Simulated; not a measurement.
# linear Hf chain: one bond drawn out, part 3 of 3

Wanted: the passage from contact to tunnelling in a linear Hf chain.

DFT PBE, plane waves, PAW; relaxation of a chain's period (the session's first sound run).

So far, conductance of the junction (G₀): step 4 (the open system, stretch of the bond -0.2 Å) 4.10; step 9 (stretch of the bond 1.8 Å) 0.741; step 11 (stretch of the bond 2.5 Å) 0.347; step 12 (stretch of the bond 3.3 Å) 0.106; step 13 (stretch of the bond 4.2 Å) 0.0240.

### 16. A varied input

This step: DFT PBE, plane waves, PAW; transmission of a junction in a chain; changed: output.transmission.e_range = [-5, 2], output.transmission.de = 0.02.

The atoms of the transmission run (1.2 Å) are kept and the input is varied, to see whether the result depends on it.

File input.yaml:

```yaml
crystal:
  lattice:
    - [7.5, 0.0, 0.0]
    - [0.0, 7.5, 0.0]
    - [0.0, 0.0, 32.4029102285]
  atoms:
    - { symbol: Hf, position: [0.5, 0.5, 0.0], spin: 0.17 }
    - { symbol: Hf, position: [0.5, 0.5, 0.080247191], spin: 0.17 }
    - { symbol: Hf, position: [0.5, 0.5, 0.160494382], spin: 0.17 }
    - { symbol: Hf, position: [0.5, 0.5, 0.240741572], spin: 0.17 }
    - { symbol: Hf, position: [0.5, 0.5, 0.320988763], spin: 0.17 }
    - { symbol: Hf, position: [0.5, 0.5, 0.401235954], spin: 0.17 }
    - { symbol: Hf, position: [0.5, 0.5, 0.518516855], spin: 0.17 }
    - { symbol: Hf, position: [0.5, 0.5, 0.598764046], spin: 0.17 }
    - { symbol: Hf, position: [0.5, 0.5, 0.679011237], spin: 0.17 }
    - { symbol: Hf, position: [0.5, 0.5, 0.759258428], spin: 0.17 }
    - { symbol: Hf, position: [0.5, 0.5, 0.839505618], spin: 0.17 }
    - { symbol: Hf, position: [0.5, 0.5, 0.919752809], spin: 0.17 }
magnetization:
  spin_polarized: true
kpoints:
  mp_grid: { grid: [1, 1, 4] }
scf:
  occupations: { method: fermi_dirac, width: 0.05 }
hamiltonian:
  xc: pbe
output:
  transmission:
    e_range: [-5, 2]
    de: 0.02
    kmesh: [1, 1]
    reduced_basis: true
    leads: [[11, 0]]
  dos: { projected: true, e_range: [-4, 3] }
  write_potential: true
  write_density: true
  volumetric_format: npy
```

The run is started by

```bash
$ dft run input.yaml --threads 4 --pin off --max-ram 8192MiB --backend cpu --events-out ev --progress --plain --runs-dir out
```

It took 6 min on 4 threads of Arm Neoverse V2, shared host; peak memory 5.9 GiB; 23 min of CPU time.

Numbers from this step:

```yaml
energy_at_zero_smearing: -188605.2514 eV
total_moment: 4.438 μB
absolute_moment: 6.845 μB
transmission_at_the_energy_nearest_the_fermi_level_spin_up: 1.106
transmission_at_the_energy_nearest_the_fermi_level_spin_down: 1.134
step_of_the_lead_s_hamiltonian: 163.2 meV
conductance_of_the_lead_as_this_run_defines_it: 4.178 G₀
conductance_of_the_junction: 1.150 G₀
```

The transmission by energy, zero at the Fermi level:

```csv
energy (eV),spin up,spin down
-5.000,0,0
-4.800,0,0
-4.600,0,0
-4.400,0,0
-4.200,0,0
-4.000,0,3.0e-7
-3.800,0,7.0e-4
-3.600,0.139,0.0383
-3.400,0.808,0.193
-3.200,0.855,0.169
-3.000,0.670,0.252
-2.800,0.678,0.516
-2.600,0.856,0.738
-2.400,0.958,0.701
-2.200,0.896,0.615
-2.000,0.639,0.684
-1.800,0.425,0.925
-1.600,0.374,0.980
-1.400,0.467,0.917
-1.200,0.739,0.998
-1.000,1.35,0.903
-0.800,1.25,0.681
-0.600,1.73,0.760
-0.460,2.05,0.812
-0.400,1.93,0.822
-0.200,1.24,0.956
0.000,1.11,1.13
0.100,2.06,1.23
0.200,1.31,1.40
0.280,2.31,1.79
0.400,1.60,2.74
0.480,1.56,2.94
0.600,1.81,2.64
0.660,1.89,2.30
0.800,1.56,1.75
1.000,1.32,2.13
1.080,1.70,3.38
1.200,1.07,1.37
1.400,0.985,1.18
1.600,0.874,1.19
1.800,0.935,1.05
2.000,1.02,1.12
```

Site moment by atom:

```csv
atom,site moment (μB)
Hf1,0.021
Hf2,0.156
Hf3,0.039
Hf4,0.126
Hf5,0.073
Hf6,0.492
Hf7,0.492
Hf8,0.073
Hf9,0.126
Hf10,0.039
Hf11,0.156
Hf12,0.021
```

It took 6 min against 4.4 min for the run it varies, and the conductance is 1.15 G₀ against 1.15 G₀.

The two runs compared:

```
                                                     quantity  this run  the run it varies  difference
  transmission at the energy nearest the Fermi level, spin up    1.1058             1.1062     -3.9e-4
transmission at the energy nearest the Fermi level, spin down    1.1343             1.1300     0.00425
                             conductance of the junction (G₀)    1.1505             1.1508     -2.9e-4
```

### 17. A repeat with changed settings

This step: DFT PBE, plane waves, PAW; transmission of a junction in a chain; changed: scf.mixing = {"algorithm": "anderson", "beta": 0.005, "ndim": 1}, scf.max_iter = 60.

The input of the transmission run (1.2 Å) is made doubtful on purpose.

Edit input.yaml of step 16 so:

```diff
@@ -24,2 +24,4 @@
   occupations: { method: fermi_dirac, width: 0.05 }
+  mixing: { algorithm: anderson, beta: 0.005, ndim: 1 }
+  max_iter: 60
 hamiltonian:
@@ -28,4 +30,4 @@
   transmission:
-    e_range: [-5, 2]
-    de: 0.02
+    e_range: [-2, 2]
+    de: 0.035
     kmesh: [1, 1]
```

Wall time 3.9 min (4 threads); peak memory 5 GiB.

Residual by cycle:

cycle, log10 residual and a bar from the least value:
```
        1        1.5 ##############################
        6        1.5 ############################
       12        1.5 #########################
       17        1.4 ######################
       22        1.4 ###################
       28        1.4 ################
       33        1.4 ##############
       39        1.3 ###########
       44        1.3 ########
       49        1.3 ######
       55        1.2 ###
       60        1.2
```

The run stopped without converging, so none of its numbers is a property of the system.

After 60 cycles the residual stands at 17, against 23 at cycle 31 and a least value of 17. The cap of 60 cycles in the input ended the loop.

The program's message: “Error: did not converge after 60 iterations: dr2 = 1.66e1 (threshold 1.00e-7), under the density mixer `anderson`; raise `scf.max_iter`, which need not help a stalled SCF, or adjust the mixing (`scf.m …”

The fault put into the input: mixing far too weak (scf.mixing).

### 18. What came out

* conductance, bond stretched by -0.2 Å: 4.10 G₀
* conductance, bond stretched by 0.3 Å: 3.87 G₀
* conductance, bond stretched by 0.7 Å: 2.02 G₀
* conductance, bond stretched by 1.2 Å: 1.15 G₀
* conductance, bond stretched by 1.8 Å: 0.741 G₀
* conductance, bond stretched by 2.5 Å: 0.347 G₀
* conductance, bond stretched by 3.3 Å: 0.106 G₀
* conductance, bond stretched by 4.2 Å: 0.0240 G₀
* mean slope of −ln G over the 4 widest gaps: 1.44 per Å, one decade in 1.60 Å

The conductance falls from 4.10 G₀ to 0.0240 G₀ as the bond goes from -0.2 to 4.2 Å of stretch. The fit over the 4 widest gaps begins near contact or bends, so its slope of 1.44 per Å is a mean and no vacuum decay constant. The other bonds were kept at the relaxed length, so the jump to contact of a real chain is absent. Transport is coherent and elastic here: the atoms are frozen, so scattering by vibrations plays no part. Spin-orbit coupling is left out, which matters for the bands of heavy atoms. No search over magnetic orders was made; another may lie lower. In 8 runs the program finds the step of the lead's Hamiltonian too large, so longer leads may change the transmission. One term of the program's error estimate for a conductance, of a junction or of the perfect wire, reaches 78 % in this session. For the perfect chain only parallel moments were started; its antiparallel and spiral orders were not tested. The lead's cell of one atom keeps the chain straight and evenly spaced; a zigzag or dimerised form may lie lower.

[Logs are printed without paths, hosts, clocks, repeated set-up lines and the standing remarks that a program may print on its own settings, such as how far it seeks lower states.]

[Hosts, paths, dates, database ids (printed as entryN), source tags and the programs' standing remarks are cut or masked in the printed files.]
